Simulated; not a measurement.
**Preparing Li2O (Fm-3m) as a host crystal**

Aim: the runs on the perfect crystal Li2O (Fm-3m) that a defect calculation needs first.

Program: an electronic-structure code. Level of theory: plane-wave PAW DFT, LDA; relaxation of the defect-free supercell from random displacements, a test of the host's stability. Results are calculated unless marked as measured.

## Step 1: Set-up

The cell holds 192 atoms: 128 Li and 64 O. Cell: a = 12.711 Å, b = 12.711 Å, c = 12.711 Å, α = 60.0°, β = 60.0°, γ = 60.0°.

## Step 2: Defect free supercell relaxed from displaced atoms

The input displaces the atoms at random before the relaxation, so that it can leave a symmetric saddle if there is one.

The input, pristine.rattled/input.yaml:

```yaml
crystal:
  lattice:
    - [0.0, 8.9878158053, 8.9878158053]
    - [8.9878158053, 0.0, 8.9878158053]
    - [8.9878158053, 8.9878158053, 0.0]
  atoms:
    - { symbol: Li, position: [0.1875, 0.1875, 0.1875] }
    - { symbol: Li, position: [0.0625, 0.0625, 0.0625] }
    - { symbol: O, position: [0.0, 0.0, 0.0] }
    - { symbol: Li, position: [0.1875, 0.1875, 0.4375] }
    - { symbol: Li, position: [0.0625, 0.0625, 0.3125] }
    - { symbol: O, position: [0.0, 0.0, 0.25] }
    - { symbol: Li, position: [0.1875, 0.1875, 0.6875] }
    - { symbol: Li, position: [0.0625, 0.0625, 0.5625] }
    - { symbol: O, position: [0.0, 0.0, 0.5] }
    - { symbol: Li, position: [0.1875, 0.1875, 0.9375] }
    - { symbol: Li, position: [0.0625, 0.0625, 0.8125] }
    - { symbol: O, position: [0.0, 0.0, 0.75] }
    - { symbol: Li, position: [0.1875, 0.4375, 0.1875] }
    - { symbol: Li, position: [0.0625, 0.3125, 0.0625] }
    - { symbol: O, position: [0.0, 0.25, 0.0] }
    - { symbol: Li, position: [0.1875, 0.4375, 0.4375] }
    - { symbol: Li, position: [0.0625, 0.3125, 0.3125] }
    - { symbol: O, position: [0.0, 0.25, 0.25] }
    - { symbol: Li, position: [0.1875, 0.4375, 0.6875] }
    - { symbol: Li, position: [0.0625, 0.3125, 0.5625] }
    - { symbol: O, position: [0.0, 0.25, 0.5] }
    - { symbol: Li, position: [0.1875, 0.4375, 0.9375] }
    - { symbol: Li, position: [0.0625, 0.3125, 0.8125] }
    - { symbol: O, position: [0.0, 0.25, 0.75] }
    - { symbol: Li, position: [0.1875, 0.6875, 0.1875] }
    - { symbol: Li, position: [0.0625, 0.5625, 0.0625] }
    - { symbol: O, position: [0.0, 0.5, 0.0] }
    - { symbol: Li, position: [0.1875, 0.6875, 0.4375] }
    - { symbol: Li, position: [0.0625, 0.5625, 0.3125] }
    - { symbol: O, position: [0.0, 0.5, 0.25] }
[... 156 atom lines left out ...]
    - { symbol: Li, position: [0.9375, 0.9375, 0.6875] }
    - { symbol: Li, position: [0.8125, 0.8125, 0.5625] }
    - { symbol: O, position: [0.75, 0.75, 0.5] }
    - { symbol: Li, position: [0.9375, 0.9375, 0.9375] }
    - { symbol: Li, position: [0.8125, 0.8125, 0.8125] }
    - { symbol: O, position: [0.75, 0.75, 0.75] }
basis:
  ecutwfc: 420
  xc_grid: 2
hamiltonian:
  xc: lda
kpoints:
  mp_grid: { grid: [1, 1, 1] }
scf:
  occupations: { method: fermi_dirac, width: 0.01 }
  max_iter: 80
output:
  forces: true
relax:
  f_tol: 0.01
  max_steps: 120
  random_displacement: { amplitude: 0.08, seed: 57 }
checkpoint:
  write: "../pristine.rattled.run"
  compress: false
  write_wavefunctions: false
  write_every: 100000
```

On the command line:

```sh
> dft run input.yaml --threads 4 --pin off --max-ram 7536MiB --backend cpu --events-out ev --progress --plain --runs-dir out
```

Numbers of over 12 decimals in the logs are rounded to 6 here.

Log:

```text
[... repeated set-up lines and file paths are left out, and long positions are rounded to six places ...]
Engine: dft, aarch64-unknown-linux-gnu
Pseudopotentials: kind: paw
Pseudopotential: Li, paw, valence charge 3, recommended cutoff 420 eV (normal), Li.paw
Pseudopotential: O, paw, valence charge 6, recommended cutoff 420 eV (normal), O.paw
Functional definition: SPW92
  exchange = slater_x
  correlation = pw_c
Crystal: 192 atoms, lattice volume = 1452.086 Å³
Basis set: ecut = 420 eV, 28475 PW (Γ), exchange–correlation on 180×180×180 points (8 copies of the dense FFT grid, shifted against one another)
Bands: 576, of which v1, the nominal top of the filled ones, is band 384 counted from 1 (383 counted from 0)
Symmetry: 1 space group operations
k-points: 1
Non-local potential: Li, projectors of the file, l = 0: 3, l = 1: 2, l = 2: 1
Non-local potential: O, projectors of the file, l = 0: 2, l = 1: 2, l = 2: 1
PAW form: soft (Blöchl's): semilocal exchange-correlation on the pseudo side does not see the compensation charge
PAW frozen core: O, regenerated for the run's functional, and the local potential with it (the file was generated under x = pbe(κ = 0.804, μ = 0.219515), c = pbe(β = 0.066725))
PAW one-centre angular grid: Li, 110 points (default); XC on 64 Gauss nodes
PAW one-centre angular grid: O, 110 points (default); XC on 64 Gauss nodes
Initial density: superposition of atomic densities (neutral atoms: chi_scale 0, normalization atom), corrected by the library's trained network
Initial wavefunctions: pseudopotential atomic-orbital guess
Functional: x = slater, c = lda
SCF iter   1: F=—  HF=-61559.437930 eV  |F-HF|=—  |Δ(HF+E_count)|=         —  Δρ=1.65e-2  dr2=3.36e0  ethr=1.77e-3  ⟨swp⟩=6.0  Hψ=2517  notcnv=0  defer=107
preconditioner: auto → Resta (q_TF=auto, 2.454 Å⁻¹)  ε∞=3.1  [insulator: Δε(μ)=4.483 eV  Ē_g=15.307 eV  σ=0.010 eV  W_gap=1.00  n_scr=338 (ndim 8)  ℏωp=22.0 eV  f_vac=0.000  D(μ)=0.00/eV (n_scr^D=0)  ε∞_Penn≈3.1]
SCF iter   2: F=—  HF=-61558.093066 eV  |F-HF|=—  |Δ(HF+E_count)|=    1.34e0  Δρ=5.73e-3  dr2=4.25e-1  ethr=4.37e-4  ⟨swp⟩=3.0  Hψ=1033  notcnv=0  defer=188
SCF iter   3: F=—  HF=-61557.873939 eV  |F-HF|=—  |Δ(HF+E_count)|=   2.19e-1  Δρ=1.10e-3  dr2=1.38e-2  ethr=5.53e-5  ⟨swp⟩=2.0  Hψ=776  notcnv=0  defer=188
SCF iter   4: F=—  HF=-61557.870248 eV  |F-HF|=—  |Δ(HF+E_count)|=   3.69e-3  Δρ=2.13e-4  dr2=6.13e-4  ethr=1.80e-6  ⟨swp⟩=3.0  Hψ=714  notcnv=0  defer=188
SCF iter   5: F=—  HF=-61557.872136 eV  |F-HF|=—  |Δ(HF+E_count)|=   1.89e-3  Δρ=3.28e-5  dr2=3.63e-5  ethr=7.99e-8  ⟨swp⟩=2.0  Hψ=579  notcnv=0  defer=188
SCF iter   6: F=—  HF=-61557.872126 eV  |F-HF|=—  |Δ(HF+E_count)|=   9.74e-6  Δρ=2.37e-5  dr2=9.71e-6  ethr=3.26e-10  ⟨swp⟩=3.0  Hψ=1348  notcnv=0
SCF iter   7: F=-61557.872123 eV  HF=-61557.872123 eV  |F-HF|=3.10e-7  |Δ(HF+E_count)|=   2.75e-6  Δρ=3.97e-6  dr2=4.62e-7  ethr=3.26e-10  ⟨swp⟩=2.0  Hψ=1224  notcnv=0
SCF 1 converged in 7 iterations: F = -61557.872123 eV  dr2 = 4.62e-7
  greatest PAW one-centre occupation: 1.001 electrons in one spin orbital (limit 2), on the Li atom at site 78 (counted from 0), in its partial waves of l = 0
relax step   1: F+E_penalty+E_count = -61557.87212293 eV  Δ(F+E_penalty+E_count) = +0.000e0 eV  max|allowed force component| = 1.101e0 eV/Å  Δτ_max = 0.0000 Å  (7 SCF iters, dr2 threshold 2.50e-6 eV, accepted)
[... the SCF cycles and remarks between the steps are left out from here to the last step ...]
relax step   2: F+E_penalty+E_count = -61560.65376585 eV  Δ(F+E_penalty+E_count) = -2.782e0 eV  max|allowed force component| = 6.931e-1 eV/Å  Δτ_max = 0.0574 Å  (6 SCF iters, dr2 threshold 7.57e-5 eV, accepted)
relax step   3: F+E_penalty+E_count = -61562.76811025 eV  Δ(F+E_penalty+E_count) = -2.114e0 eV  max|allowed force component| = 1.680e-2 eV/Å  Δτ_max = 0.0850 Å  (6 SCF iters, dr2 threshold 3.00e-5 eV, accepted)
relax step   4: F+E_penalty+E_count = -61562.76811331 eV  Δ(F+E_penalty+E_count) = -3.050e-6 eV  max|allowed force component| = 1.676e-2 eV/Å  Δτ_max = 0.0000 Å  (6 SCF iters, accepted)
SCF iter   1: F=—  HF=-61562.767662 eV  |F-HF|=—  |Δ(HF+E_count)|=         —  Δρ=3.25e-4  dr2=7.12e-4  ethr=3.60e-6  ⟨swp⟩=4.0  Hψ=934  notcnv=0  defer=188
SCF iter   2: F=—  HF=-61562.767632 eV  |F-HF|=—  |Δ(HF+E_count)|=   3.02e-5  Δρ=1.73e-4  dr2=2.19e-4  ethr=9.27e-8  ⟨swp⟩=1.0  Hψ=663  notcnv=0  defer=188
SCF iter   3: F=—  HF=-61562.767868 eV  |F-HF|=—  |Δ(HF+E_count)|=   2.36e-4  Δρ=1.02e-5  dr2=1.24e-6  ethr=2.85e-8  ⟨swp⟩=2.0  Hψ=772  notcnv=0  defer=188
SCF iter   4: F=—  HF=-61562.769631 eV  |F-HF|=—  |Δ(HF+E_count)|=   1.76e-3  Δρ=2.64e-6  dr2=9.67e-8  ethr=1.30e-11  ⟨swp⟩=2.0  Hψ=1352  notcnv=0
iter 5 did not close the SCF: its close was put off for the readings that it lacked (scf_convergence_deferred on its scf_iter line)
SCF iter   5: F=-61562.769631 eV  HF=-61562.769631 eV  |F-HF|=1.18e-8  |Δ(HF+E_count)|=   1.08e-8  Δρ=8.17e-7  dr2=1.39e-8  ethr=1.26e-11  ⟨swp⟩=2.0  Hψ=636  notcnv=0  defer=188
SCF iter   6: F=-61562.769631 eV  HF=-61562.769631 eV  |F-HF|=1.19e-9  |Δ(HF+E_count)|=   3.45e-9  Δρ=2.12e-7  dr2=1.50e-9  ethr=1.82e-12  ⟨swp⟩=1.0  Hψ=1193  notcnv=0
SCF 5 converged in 6 iterations: F = -61562.769631 eV  dr2 = 1.50e-9
relax step   5: F+E_penalty+E_count = -61562.76963108 eV  Δ(F+E_penalty+E_count) = -1.518e-3 eV  max|allowed force component| = 6.837e-4 eV/Å  Δτ_max = 0.0073 Å  (6 SCF iters, accepted)
SCF converged after 6 iterations
Free energy (F): -61562.769631 eV
Harris-Foulkes:  -61562.769631 eV  (|F-HF|=1.19e-9)
Internal energy: -61562.769631 eV  (E = F + TS)
E sigma→0 (E₀):  -61562.769631 eV
Fermi energy:    5.625688 eV
--- Per-component energies (eV) ---
  E_band       = -10637.433754
  E_kinetic    = 14282.325649
  E_local      = -35010.575980  (includes V_loc(G=0)·N_el)
  E_nonlocal   = -989.697651
  E_hartree    = 11441.072466
  E_xc         = -6162.973214
  E_vxc        = -7954.313306  (∫ρ·V_xc dr)
  E_paw        = -11811.438428  (= ΣΔE_a)
  E_vpaw       = -3847.480717  (= ΣTr[D̂ρ^β])
  E_aug_tail   = 0.163487  (compensation charges beyond the density's cutoff)
  E_ewald      = -33317.848935
  E_core_change = 6.202975  (= ΣΔE_core)
  E_smearing   = -0.000000  (= −TS)
  E_closure    = 0.000000  (closes the sum)
  Σ components = -61562.769631   (vs F -61562.769631, Δ=0.00e0)
--- Forces (eV/Å), atoms counted from 1 ---
  atom   1  Li    -0.00019149     0.00013473     0.00001344
  atom   2  Li     0.00008978    -0.00035910    -0.00001579
  atom   3  O     -0.00004152     0.00005392    -0.00010554
  atom   4  Li     0.00014617    -0.00021593     0.00008187
[...]
atom 186  O     -0.00009973    -0.00004597    -0.00000573
  atom 187  Li     0.00004066     0.00019307     0.00020356
  atom 188  Li     0.00000460    -0.00008786     0.00020634
  atom 189  O     -0.00012884    -0.00001757     0.00000923
  atom 190  Li    -0.00008921    -0.00021866     0.00029483
  atom 191  Li    -0.00003460     0.00022485     0.00018956
  atom 192  O      0.00001556    -0.00007828    -0.00005088
  max |Σ_I F_I| component: 2.07e-6 eV/Å
--- Relaxed structure (5 steps of the walk, 5 accepted, 0 SCFs on fresh bases) ---
  F+E_penalty+E_count = -61562.76963108 eV   max|allowed force component| = 6.837e-4 eV/Å
  atoms:
    - { symbol: Li, position: [0.187545, 0.187869, 0.187036] }
    - { symbol: Li, position: [0.062566, 0.062852, 0.062041] }
    - { symbol: O, position: [5.213900976593059e-5, 0.000367, -0.000467] }
    - { symbol: Li, position: [0.187552, 0.187850, 0.437038] }
    - { symbol: Li, position: [0.062551, 0.062865, 0.312031] }
    - { symbol: O, position: [5.936454996225787e-5, 0.000368, 0.249527] }
    - { symbol: Li, position: [0.187539, 0.187862, 0.687042] }
    - { symbol: Li, position: [0.062547, 0.062853, 0.562041] }
    - { symbol: O, position: [5.637564162353078e-5, 0.000365, 0.499527] }
    - { symbol: Li, position: [0.187552, 0.187863, 0.937035] }
    - { symbol: Li, position: [0.062529, 0.062868, 0.812046] }
    - { symbol: O, position: [4.48843019709248e-5, 0.000363, 0.749537] }
    - { symbol: Li, position: [0.187552, 0.437871, 0.187021] }
    - { symbol: Li, position: [0.062556, 0.312876, 0.062028] }
    - { symbol: O, position: [5.529716551797015e-5, 0.250366, -0.000466] }
    - { symbol: Li, position: [0.187552, 0.437862, 0.437027] }
    - { symbol: Li, position: [0.062556, 0.312872, 0.312037] }
    - { symbol: O, position: [5.2298186610288955e-5, 0.250371, 0.249531] }
    - { symbol: Li, position: [0.187571, 0.437855, 0.687028] }
    - { symbol: Li, position: [0.062547, 0.312862, 0.562029] }
    - { symbol: O, position: [4.7620791124358686e-5, 0.250365, 0.499533] }
    - { symbol: Li, position: [0.187545, 0.437884, 0.937022] }
    - { symbol: Li, position: [0.062558, 0.312870, 0.812033] }
    - { symbol: O, position: [4.895712252481199e-5, 0.250362, 0.749538] }
    - { symbol: Li, position: [0.187551, 0.687847, 0.187040] }
    - { symbol: Li, position: [0.062533, 0.562874, 0.062038] }
    - { symbol: O, position: [4.630659940818571e-5, 0.500370, -0.000467] }
    - { symbol: Li, position: [0.187533, 0.687853, 0.437034] }
    - { symbol: Li, position: [0.062540, 0.562858, 0.312040] }
    - { symbol: O, position: [4.513414471296606e-5, 0.500371, 0.249535] }
    - { symbol: Li, position: [0.187551, 0.687856, 0.687039] }
    - { symbol: Li, position: [0.062550, 0.562847, 0.562047] }
    - { symbol: O, position: [4.911781740496446e-5, 0.500361, 0.499537] }
    - { symbol: Li, position: [0.187540, 0.687868, 0.937027] }
    - { symbol: Li, position: [0.062548, 0.562862, 0.812026] }
    - { symbol: O, position: [5.746036439491231e-5, 0.500360, 0.749533] }
    - { symbol: Li, position: [0.187573, 0.937862, 0.187033] }
    - { symbol: Li, position: [0.062565, 0.812867, 0.062030] }
    - { symbol: O, position: [4.418719616555711e-5, 0.750368, -0.000465] }
    - { symbol: Li, position: [0.187566, 0.937874, 0.437018] }
    - { symbol: Li, position: [0.062557, 0.812879, 0.312010] }
    - { symbol: O, position: [5.0636365152789686e-5, 0.750369, 0.249532] }
    - { symbol: Li, position: [0.187550, 0.937868, 0.687042] }
    - { symbol: Li, position: [0.062573, 0.812866, 0.562021] }
    - { symbol: O, position: [5.675818299294422e-5, 0.750363, 0.499528] }
    - { symbol: Li, position: [0.187557, 0.937877, 0.937014] }
    - { symbol: Li, position: [0.062544, 0.812875, 0.812025] }
    - { symbol: O, position: [5.053521291914498e-5, 0.750365, 0.749529] }
    - { symbol: Li, position: [0.437557, 0.187873, 0.187011] }
    - { symbol: Li, position: [0.312561, 0.062871, 0.062028] }
    - { symbol: O, position: [0.250058, 0.000365, -0.000470] }
    - { symbol: Li, position: [0.437559, 0.187860, 0.437024] }
    - { symbol: Li, position: [0.312565, 0.062869, 0.312019] }
    - { symbol: O, position: [0.250055, 0.000362, 0.249534] }
    - { symbol: Li, position: [0.437560, 0.187878, 0.687021] }
    - { symbol: Li, position: [0.312546, 0.062871, 0.562038] }
    - { symbol: O, position: [0.250051, 0.000363, 0.499536] }
    - { symbol: Li, position: [0.437566, 0.187865, 0.937019] }
    - { symbol: Li, position: [0.312562, 0.062875, 0.812023] }
    - { symbol: O, position: [0.250050, 0.000366, 0.749535] }
[...]
- { symbol: O, position: [0.250053, 0.250368, -0.000472] }
[...]
- { symbol: O, position: [0.250051, 0.250365, 0.249527] }
[...]
- { symbol: O, position: [0.250049, 0.250359, 0.499532] }
[...]
- { symbol: O, position: [0.250057, 0.250365, 0.749530] }
[...]
- { symbol: O, position: [0.250046, 0.500368, -0.000473] }
[...]
- { symbol: O, position: [0.250048, 0.500359, 0.249530] }
[...]
- { symbol: O, position: [0.250053, 0.500357, 0.499530] }
[...]
- { symbol: O, position: [0.250053, 0.500365, 0.749529] }
[...]
- { symbol: O, position: [0.250050, 0.750363, -0.000470] }
[...]
- { symbol: O, position: [0.250051, 0.750360, 0.249530] }
[...]
- { symbol: O, position: [0.250053, 0.750360, 0.499533] }
[...]
- { symbol: O, position: [0.250050, 0.750363, 0.749534] }
[...]
- { symbol: O, position: [0.500053, 0.000357, -0.000467] }
[...]
- { symbol: O, position: [0.500048, 0.000362, 0.249535] }
[...]
- { symbol: O, position: [0.500050, 0.000365, 0.499536] }
[...]
- { symbol: O, position: [0.500056, 0.000364, 0.749530] }
[...]
- { symbol: O, position: [0.500052, 0.250361, -0.000476] }
[...]
- { symbol: O, position: [0.500049, 0.250360, 0.249527] }
[...]
- { symbol: O, position: [0.500053, 0.250366, 0.499525] }
[...]
- { symbol: O, position: [0.500056, 0.250363, 0.749526] }
[...]
- { symbol: O, position: [0.750051, 0.250362, -0.000466] }
[...]
- { symbol: O, position: [0.750052, 0.250368, 0.249529] }
[...]
- { symbol: O, position: [0.750053, 0.250368, 0.499524] }
[...]
- { symbol: O, position: [0.750051, 0.250359, 0.749530] }
[...]
- { symbol: O, position: [0.750052, 0.500360, -0.000463] }
[...]
- { symbol: O, position: [0.750046, 0.500370, 0.249534] }
    - { symbol: Li, position: [0.937560, 0.687875, 0.687021] }
    - { symbol: Li, position: [0.812564, 0.562865, 0.562034] }
    - { symbol: O, position: [0.750049, 0.500369, 0.499534] }
    - { symbol: Li, position: [0.937548, 0.687870, 0.937025] }
    - { symbol: Li, position: [0.812568, 0.562863, 0.812028] }
    - { symbol: O, position: [0.750056, 0.500356, 0.749539] }
    - { symbol: Li, position: [0.937544, 0.937873, 0.187025] }
    - { symbol: Li, position: [0.812539, 0.812855, 0.062043] }
    - { symbol: O, position: [0.750046, 0.750362, -0.000463] }
    - { symbol: Li, position: [0.937561, 0.937853, 0.437034] }
    - { symbol: Li, position: [0.812544, 0.812868, 0.312044] }
    - { symbol: O, position: [0.750046, 0.750370, 0.249539] }
    - { symbol: Li, position: [0.937540, 0.937861, 0.687030] }
    - { symbol: Li, position: [0.812548, 0.812859, 0.562036] }
    - { symbol: O, position: [0.750053, 0.750366, 0.499539] }
    - { symbol: Li, position: [0.937545, 0.937851, 0.937049] }
    - { symbol: Li, position: [0.812539, 0.812859, 0.812035] }
    - { symbol: O, position: [0.750055, 0.750359, 0.749533] }
```

Wall time 3.2 min (4 threads of Arm Neoverse N1, shared host); peak memory 2.2 GiB; 12 min of CPU time.

Relaxation path:

```
step  energy less that of the first step (eV)  largest force component (eV/Å)
   1                                   0.0000                          1.1009
   2                                  -2.7816                          0.6931
   3                                  -4.8960                          0.0168
   4                                  -4.8960                          0.0168
   5                                  -4.8975                          0.0007
```

The relaxation ends 26 meV an atom lower than the displaced start, with a largest force component of 6.8e-4 eV/Å.

## Step 3: Results

* symmetric supercell less the displaced and relaxed one: 0.000 eV

**Reading.** The energy fell by 4.898 eV from the randomly displaced start; the atoms end within 0.005 Å of the sites as typed, once the mean shift is taken out. The displaced cell ends within 0.01 eV of the symmetric one, so no lower structure shows in this supercell. All at zero temperature.

[Logs are printed without paths, hosts, clocks, repeated set-up lines and the standing remarks that a program may print on its own settings, such as how far it seeks lower states.]

[Hosts, paths, dates, database ids (printed as entryN), source tags and the programs' standing remarks are cut or masked in the printed files.]

[Runs of the host that timed out are not shown.]

[For some hosts the program warned that the k-mesh of the response run may be too coarse for force constants and the static dielectric constant; such warnings are not always shown.]
